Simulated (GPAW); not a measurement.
# V2NS2 MXene monolayer: simulated STM images

What would a tunnelling microscope show on V2NS2 MXene monolayer?

Method: GPAW, PAW setups; layer in a repeated cell with vacuum, relaxation of atoms and in-plane cell, in the first sound run; inputs show where later runs differ, in GPAW 26.7.0.

Report form: the programs' logs are mostly left out.

### 1. The starting structure

The cell holds 5 atoms: 2 S, 2 V and 1 N. Cell: a = 2.941 Å, b = 2.941 Å, c = 23.789 Å, α = 90.0°, β = 90.0°, γ = 120.0°. Vacuum lies along c.

### 2. Relaxing the atoms

Forces are removed first; all later runs use this geometry.

The input, run.py:

```python
import json
import numpy as np
from ase import Atoms
from ase.filters import FrechetCellFilter
from ase.optimize import BFGS
from gpaw import GPAW, PW

slab = Atoms(
    ['S', 'V', 'N', 'V', 'S'],
    positions=[
        [-0.00000, 1.69779, 9.00000],
        [1.47033, 0.84889, 10.73432],
        [0.00000, 0.00000, 11.89462],
        [-0.00000, 1.69779, 13.05492],
        [1.47033, 0.84889, 14.78924]],
    cell=[[2.94065, 0.0, 0.0], [-1.47033, 2.54668, 0.0], [0.0, 0.0, 23.7892]],
    pbc=[True, True, True],
    magmoms=[0.0, 2.0, 0.0, 2.0, 0.0])

slab.calc = GPAW(mode=PW(600), xc='PBE', kpts={'size': (12, 12, 1), 'gamma': True},
                 occupations={'name': 'fermi-dirac', 'width': 0.05}, nbands='160%',
                 convergence={'density': 1e-05}, maxiter=200,
                 symmetry={'tolerance': 1e-3}, txt='slab.txt')
result = {}
# The in-plane cell is free; stress needs a cell that repeats along all three vectors
path = []
opt = BFGS(FrechetCellFilter(slab, mask=[1, 1, 0, 0, 0, 1]), maxstep=0.2)
opt.attach(lambda: path.append((slab.get_potential_energy(), slab.positions.tolist(), slab.get_forces().tolist())))
result['relaxed'] = bool(opt.run(fmax=0.02, steps=45))
result['path'] = path
result['cell'] = slab.cell.tolist()
print('in-plane lattice', slab.cell.cellpar().round(4)[[0, 1, 5]])
energy = slab.get_potential_energy()
fermi = slab.calc.get_fermi_level()
v = slab.calc.get_electrostatic_potential().mean((0, 1)) - fermi
n = slab.calc.get_pseudo_density().mean((0, 1))
L = slab.cell[2, 2]
z = np.arange(len(v)) * L / len(v)
low, high = slab.positions[:, 2].min(), slab.positions[:, 2].max()
below, above = np.interp([low - 6.8, high + 6.8], z, v)
slopes = [np.interp(x, z, np.gradient(v, z)) for x in (low - 6.8, high + 6.8)]
eps = np.array([[slab.calc.get_eigenvalues(k, s) for k in range(len(slab.calc.get_ibz_k_points()))]
                for s in range(slab.calc.get_number_of_spins())]) - fermi
top, bottom = eps[eps < 0].max(), eps[eps > 0].min()
dipole = slab.get_dipole_moment()[2]
print(f'energy {energy:.4f} eV, Fermi level {fermi:.4f} eV, dipole {dipole:.5f} e A')
print(f'potential 6.8 A off the faces, from the Fermi level: lower {below:.4f} eV, upper {above:.4f} eV')
print(f'slope of the potential there: lower {slopes[0]:.5f}, upper {slopes[1]:.5f} eV/A')
print(f'nearest levels on the mesh: {top:.4f} and {bottom:.4f} eV')
print('magnetic moment', round(slab.get_magnetic_moment(), 3))
result.update(energy=energy, fermi=fermi, dipole=dipole, below=below, above=above, slopes=slopes, edges=[top, bottom],
              z=z.tolist(), v=v.tolist(), n=n.tolist(), positions=slab.positions.tolist(),
              forces=slab.get_forces(apply_constraint=False).tolist(), moments=slab.get_magnetic_moments().tolist())
json.dump(result, open('result.json', 'w'))
```

On the command line:

```console
$ OMP_NUM_THREADS=1 OPENBLAS_NUM_THREADS=1 python run.py
```

The job ended after 41 min (1 thread of Arm Neoverse V1, shared host; peak memory 0.66 GiB).

Numbers from this step:

```yaml
dipole_along_the_normal: 5.11e-4 e·Å
levels_nearest_the_fermi_level_on_the_mesh: -0.02149, 0.001523 eV from the Fermi level
sum_of_the_site_moments: 0 μB
```

The electrostatic potential energy of an electron (without an applied field's), less the Fermi level, planar mean oscillates, so the rows of the table below give means over windows of 1.41 Å about each position, cut where the curve ends. Its maxima inside the range that stand out by 2 % of the span (Å: eV): 10.0: -4.95, 11.5: -9.65, 12.3: -9.66, 13.7: -4.95. Its minima: 9.3: -20.8, 10.8: -16.8, 11.9: -15.3, 13.0: -16.8, 14.5: -20.8.

Table of electrostatic potential energy of an electron (without an applied field's), less the Fermi level, planar mean by z; means over each step:

z (Å), electrostatic potential energy of an electron (without an applied field's), less the Fermi level, planar mean (eV) and a bar from the least value:
```
     0.70        5.3 ##############################
     2.11        5.3 ##############################
     3.52        5.3 ##############################
     4.93        5.3 ##############################
     6.34        5.3 ##############################
     7.75        4.4 ############################
     9.16      -11.2 #
    10.57      -11.2 #
    11.98      -11.8 
    13.39      -10.6 ##
    14.80      -10.0 ###
    16.21        4.8 #############################
    17.62        5.3 ##############################
    19.03        5.3 ##############################
    20.44        5.3 ##############################
    21.85        5.3 ##############################
    23.26        5.3 ##############################
```

Table of pseudo valence density, planar mean by z:

```csv
z (Å),"pseudo valence density, planar mean (e/Å³)"
6,1.0e-4
7,0.00236
8,0.0592
9,0.441
10,0.444
11,1.62
12,0.774
13,1.78
14,0.488
15,0.398
16,0.0300
17,0.00122
18,5.2e-5
```

The relaxation lowered the energy of the cell by 0.487 eV (energies extrapolated to zero smearing; the optimiser's log prints free energies). The largest force left on a free atom is 0.017 eV/Å.

### 3. Plane waves, PBE

The work function is the vacuum plateau of the electrostatic potential less the Fermi level; a dipole layer lets the two faces have plateaus of their own.

This step: GPAW, PAW setups; slab in vacuum (GPAW 26.7.0).

The cell differs from the one that the last finished run ended in (c 23.789 → 23.268 Å).

The input, run.py:

```python
import json
import numpy as np
from ase import Atoms
from ase.dft.stm import STM
from gpaw import GPAW, PW

slab = Atoms(
    ['S', 'V', 'N', 'V', 'S'],
    positions=[
        [0.00000, 1.76791, 9.00000],
        [1.53106, 0.88395, 10.58022],
        [-0.00000, -0.00000, 11.63393],
        [0.00000, 1.76791, 12.68763],
        [1.53106, 0.88395, 14.26785]],
    cell=[[3.06211, 0.0, 0.0], [-1.53106, 2.65187, 0.0], [0.0, 0.0, 23.2679]],
    pbc=[True, True, False],
    magmoms=[0.0, 2.0, 0.0, 2.0, 0.0])

slab.calc = GPAW(mode=PW(500), xc='PBE', kpts={'size': (12, 12, 1), 'gamma': True},
                 occupations={'name': 'fermi-dirac', 'width': 0.05}, nbands='160%',
                 convergence={'density': 1e-05}, maxiter=200,
                 poissonsolver={'dipolelayer': 'xy'},
                 symmetry={'tolerance': 1e-3}, txt='slab.txt')
result = {}
energy = slab.get_potential_energy()
fermi = slab.calc.get_fermi_level()
v = slab.calc.get_electrostatic_potential().mean((0, 1)) - fermi
n = slab.calc.get_pseudo_density().mean((0, 1))
L = slab.cell[2, 2]
z = np.arange(len(v)) * L / len(v)
low, high = slab.positions[:, 2].min(), slab.positions[:, 2].max()
below, above = np.interp([low - 6.8, high + 6.8], z, v)
slopes = [np.interp(x, z, np.gradient(v, z)) for x in (low - 6.8, high + 6.8)]
eps = np.array([[slab.calc.get_eigenvalues(k, s) for k in range(len(slab.calc.get_ibz_k_points()))]
                for s in range(slab.calc.get_number_of_spins())]) - fermi
top, bottom = eps[eps < 0].max(), eps[eps > 0].min()
dipole = slab.get_dipole_moment()[2]
print(f'energy {energy:.4f} eV, Fermi level {fermi:.4f} eV, dipole {dipole:.5f} e A')
print(f'potential 6.8 A off the faces, from the Fermi level: lower {below:.4f} eV, upper {above:.4f} eV')
print(f'slope of the potential there: lower {slopes[0]:.5f}, upper {slopes[1]:.5f} eV/A')
print(f'nearest levels on the mesh: {top:.4f} and {bottom:.4f} eV')
print('magnetic moment', round(slab.get_magnetic_moment(), 3))
result.update(energy=energy, fermi=fermi, dipole=dipole, below=below, above=above, slopes=slopes, edges=[top, bottom],
              z=z.tolist(), v=v.tolist(), n=n.tolist(), positions=slab.positions.tolist(),
              forces=slab.get_forces(apply_constraint=False).tolist(), moments=slab.get_magnetic_moments().tolist())

# Images need the states of the whole zone, up to time reversal
slab.calc = slab.calc.fixed_density(symmetry={'point_group': False}, txt='states.txt', nbands='250%',
                                    convergence={'bands': 'CBM+1.8'})
stm = STM(slab)
result['stm'] = []
for bias in [-2.0, -1.0, 1.5]:
    height = high + 4.0
    current = stm.get_averaged_current(bias, height)
    x, y, h = stm.scan(bias, current)
    i, f = divmod(height / L * stm.ldos.shape[2], 1)
    I = abs((1 - f) * stm.ldos[:, :, int(i)] + f * stm.ldos[:, :, int(i) + 1])
    print(f'bias {bias} V: mean current at 4.0 A {current:.4e}, corrugation {np.ptp(h):.4f} A')
    result['stm'].append(dict(bias=bias, current=current, h=(h - high).tolist(), I=I.tolist()))
json.dump(result, open('result.json', 'w'))
```

Wall time 10 min (1 thread); peak memory 1.2 GiB.

Numbers from this step:

| Property | Result |
| --- | --- |
| dipole along the normal | -7.23e-4 e·Å |
| levels nearest the Fermi level on the mesh | -0.02220, 0.002061 eV from the Fermi level |
| upper work function | 5.320 eV |
| lower work function | 5.306 eV |
| corrugation -2 | 0.1234 Å |
| corrugation -1 | 0.09794 Å |
| corrugation 1.5 | 0.03663 Å |

The electrostatic potential energy of an electron (without an applied field's), less the Fermi level, planar mean oscillates, so the rows of the table below give means over windows of 1.45 Å about each position, cut where the curve ends. Its maxima inside the range that stand out by 2 % of the span (Å: eV): 9.8: -4.97, 11.2: -9.76, 12.0: -9.76, 13.5: -4.96. Its minima: 9.0: -20.8, 10.6: -16.7, 11.6: -15.4, 12.7: -16.7, 14.3: -20.8.

Electrostatic potential energy of an electron (without an applied field's), less the Fermi level, planar mean against z; means over each step:

```csv
z (Å),"electrostatic potential energy of an electron (without an applied field's), less the Fermi level, planar mean (eV)"
0.72,5.31
2.17,5.31
3.62,5.31
5.07,5.30
6.52,5.26
7.97,0.969
9.42,-11.6
10.87,-13.2
12.32,-13.3
13.77,-11.5
15.22,0.0955
16.67,5.26
18.12,5.32
19.57,5.32
21.02,5.32
22.47,5.32
```

Table of pseudo valence density, planar mean by z:

z (Å), pseudo valence density, planar mean (e/Å³) and a bar:
```
        5       0.00 
        6       0.00 
        7       0.01 
        8       0.13 ###
        9       0.43 ############
       10       0.55 ###############
       11       0.96 ##########################
       12       0.72 ###################
       13       1.11 ##############################
       14       0.50 ##############
       15       0.26 #######
       16       0.01 
       17       0.00 
       18       0.00
```

Tip height over the top atom over a1 and a2. Sample bias -2 V, constant current at the mean current 4.0 Å over the top atom.

Values in Å, 16 rows by 16 columns:
```
3.97 3.98 3.98 3.99 3.99 3.99 3.99 3.99 3.99 3.99 3.99 3.99 3.99 3.98 3.98 3.97
3.98 3.98 3.99 3.98 3.98 3.97 3.97 3.96 3.97 3.97 3.98 3.98 3.99 3.98 3.98 3.98
3.99 3.99 3.98 3.97 3.96 3.96 3.95 3.95 3.96 3.96 3.97 3.98 3.99 3.99 3.99 3.99
4.00 3.99 3.98 3.96 3.96 3.95 3.94 3.95 3.96 3.96 3.98 3.99 4.00 4.00 4.00 4.00
4.00 3.99 3.97 3.96 3.95 3.94 3.94 3.95 3.96 3.97 3.99 4.00 4.01 4.02 4.02 4.01
4.00 3.99 3.97 3.95 3.94 3.94 3.94 3.95 3.97 3.99 4.00 4.01 4.02 4.03 4.02 4.01
4.01 3.99 3.96 3.95 3.95 3.95 3.95 3.96 3.99 4.01 4.02 4.02 4.03 4.03 4.02 4.02
4.01 3.99 3.97 3.96 3.96 3.96 3.97 3.99 4.01 4.02 4.03 4.04 4.04 4.04 4.03 4.02
4.01 3.99 3.97 3.96 3.96 3.97 3.99 4.01 4.02 4.04 4.05 4.06 4.06 4.05 4.04 4.02
4.00 3.99 3.98 3.97 3.98 3.99 4.00 4.02 4.03 4.05 4.06 4.07 4.06 4.05 4.03 4.02
4.00 3.99 3.98 3.98 3.99 4.00 4.01 4.02 4.04 4.06 4.07 4.07 4.06 4.04 4.02 4.01
4.00 3.99 3.99 3.99 4.00 4.01 4.02 4.03 4.04 4.06 4.06 4.06 4.04 4.03 4.02 4.01
3.99 3.98 3.98 3.99 4.00 4.02 4.03 4.03 4.04 4.05 4.05 4.04 4.03 4.03 4.02 4.00
3.98 3.98 3.98 3.99 4.00 4.02 4.02 4.02 4.03 4.04 4.03 4.02 4.02 4.02 4.00 3.99
3.97 3.97 3.98 3.99 4.00 4.01 4.01 4.02 4.02 4.02 4.02 4.01 4.01 4.00 3.99 3.98
3.97 3.97 3.98 3.99 4.00 4.00 4.00 4.01 4.01 4.01 4.00 4.00 4.00 3.99 3.98 3.97
```
Columns: a1 from 0 to 0.938; rows upwards: a2 from 0 to 0.938.

Local density of states summed over the bias window over a1 and a2. Sample bias -2 V, constant height 4.0 Å over the top atom.

Ten even steps from '_' (3.13 × 1e-6 arbitrary) to '@' (4.23 × 1e-6 arbitrary):
```
::::------------------------::::
------::::::::..::::::::--------
----::::....____....::::--------
==--::....______....::--========
==--::..________..::--==++++++++
==--::__________::--==++++**++++
++--..________..--++++********++
++--::......::--++**##########**
++--::....::--++**%%@@@@@@@@%%**
==--::::::--==++##@@@@@@@@@@##++
==--::::--==++**##@@@@@@@@##**++
==------==++++**##@@@@@@##**++++
--------==++****##@@@@##****++==
--::----==++++**##%%##**++++==--
::::----==++++++****++++++==----
::::----======++++++======----::
```
Columns: a1 from 0 to 0.938; rows upwards: a2 from 0 to 0.938.

Tip height over the top atom over a1 and a2. Sample bias -1 V, constant current at the mean current 4.0 Å over the top atom.

Values in Å, 16 rows by 16 columns:
```
3.983 3.984 3.988 3.991 3.993 3.995 3.999 4.003 4.003 3.999 3.995 3.993 3.991 3.988 3.984 3.983
3.986 3.988 3.989 3.986 3.983 3.983 3.977 3.971 3.977 3.983 3.983 3.986 3.989 3.988 3.986 3.986
3.991 3.991 3.986 3.979 3.977 3.969 3.953 3.953 3.969 3.977 3.979 3.986 3.991 3.991 3.991 3.991
3.998 3.993 3.983 3.977 3.973 3.958 3.949 3.958 3.973 3.977 3.983 3.993 3.998 3.999 3.999 3.999
4.001 3.995 3.983 3.969 3.958 3.952 3.952 3.958 3.969 3.983 3.995 4.001 4.007 4.011 4.011 4.007
4.003 3.999 3.977 3.953 3.949 3.952 3.949 3.953 3.977 3.999 4.003 4.006 4.015 4.022 4.015 4.006
4.012 4.003 3.971 3.953 3.958 3.958 3.953 3.971 4.003 4.012 4.009 4.014 4.023 4.023 4.014 4.009
4.018 4.003 3.977 3.969 3.973 3.969 3.977 4.003 4.018 4.022 4.026 4.030 4.029 4.030 4.026 4.022
4.012 3.999 3.983 3.977 3.977 3.983 3.999 4.012 4.022 4.037 4.045 4.040 4.040 4.045 4.037 4.022
4.003 3.995 3.983 3.979 3.983 3.995 4.003 4.009 4.026 4.045 4.047 4.044 4.047 4.045 4.026 4.009
4.001 3.993 3.986 3.986 3.993 4.001 4.006 4.014 4.030 4.040 4.044 4.044 4.040 4.030 4.014 4.006
3.998 3.991 3.989 3.991 3.998 4.007 4.015 4.023 4.029 4.040 4.047 4.040 4.029 4.023 4.015 4.007
3.991 3.988 3.988 3.991 3.999 4.011 4.022 4.023 4.030 4.045 4.045 4.030 4.023 4.022 4.011 3.999
3.986 3.984 3.986 3.991 3.999 4.011 4.015 4.014 4.026 4.037 4.026 4.014 4.015 4.011 3.999 3.991
3.983 3.983 3.986 3.991 3.999 4.007 4.006 4.009 4.022 4.022 4.009 4.006 4.007 3.999 3.991 3.986
3.981 3.983 3.986 3.991 3.998 4.001 4.003 4.012 4.018 4.012 4.003 4.001 3.998 3.991 3.986 3.983
```
Columns: a1 from 0 to 0.938; rows upwards: a2 from 0 to 0.938.

Local density of states summed over the bias window over a1 and a2. Sample bias -1 V, constant height 4.0 Å over the top atom.

Values in units of 1e-6 arbitrary, 16 rows by 16 columns:
```
1.5 1.5 1.5 1.5 1.5 1.5 1.5 1.5 1.5 1.5 1.5 1.5 1.5 1.5 1.5 1.5
1.5 1.5 1.5 1.5 1.4 1.4 1.4 1.4 1.4 1.4 1.4 1.5 1.5 1.5 1.5 1.5
1.5 1.5 1.5 1.4 1.4 1.4 1.4 1.4 1.4 1.4 1.4 1.5 1.5 1.5 1.5 1.5
1.5 1.5 1.4 1.4 1.4 1.4 1.3 1.4 1.4 1.4 1.4 1.5 1.5 1.5 1.5 1.5
1.5 1.5 1.4 1.4 1.4 1.3 1.3 1.4 1.4 1.4 1.5 1.5 1.5 1.5 1.5 1.5
1.5 1.5 1.4 1.4 1.3 1.3 1.3 1.4 1.4 1.5 1.5 1.5 1.6 1.6 1.6 1.5
1.6 1.5 1.4 1.4 1.4 1.4 1.4 1.4 1.5 1.6 1.5 1.6 1.6 1.6 1.6 1.5
1.6 1.5 1.4 1.4 1.4 1.4 1.4 1.5 1.6 1.6 1.6 1.6 1.6 1.6 1.6 1.6
1.6 1.5 1.4 1.4 1.4 1.4 1.5 1.6 1.6 1.7 1.7 1.7 1.7 1.7 1.7 1.6
1.5 1.5 1.4 1.4 1.4 1.5 1.5 1.5 1.6 1.7 1.7 1.7 1.7 1.7 1.6 1.5
1.5 1.5 1.5 1.5 1.5 1.5 1.5 1.6 1.6 1.7 1.7 1.7 1.7 1.6 1.6 1.5
1.5 1.5 1.5 1.5 1.5 1.5 1.6 1.6 1.6 1.7 1.7 1.7 1.6 1.6 1.6 1.5
1.5 1.5 1.5 1.5 1.5 1.5 1.6 1.6 1.6 1.7 1.7 1.6 1.6 1.6 1.5 1.5
1.5 1.5 1.5 1.5 1.5 1.5 1.6 1.6 1.6 1.7 1.6 1.6 1.6 1.5 1.5 1.5
1.5 1.5 1.5 1.5 1.5 1.5 1.5 1.5 1.6 1.6 1.5 1.5 1.5 1.5 1.5 1.5
1.5 1.5 1.5 1.5 1.5 1.5 1.5 1.6 1.6 1.6 1.5 1.5 1.5 1.5 1.5 1.5
```
Columns: a1 from 0 to 0.938; rows upwards: a2 from 0 to 0.938.

[end of part 1 of 2]

[Logs are printed without paths, hosts, clocks, repeated set-up lines and the standing remarks that a program may print on its own settings, such as how far it seeks lower states.]

[Hosts, paths, dates, database ids (printed as entryN), source tags and the programs' standing remarks are cut or masked in the printed files.]
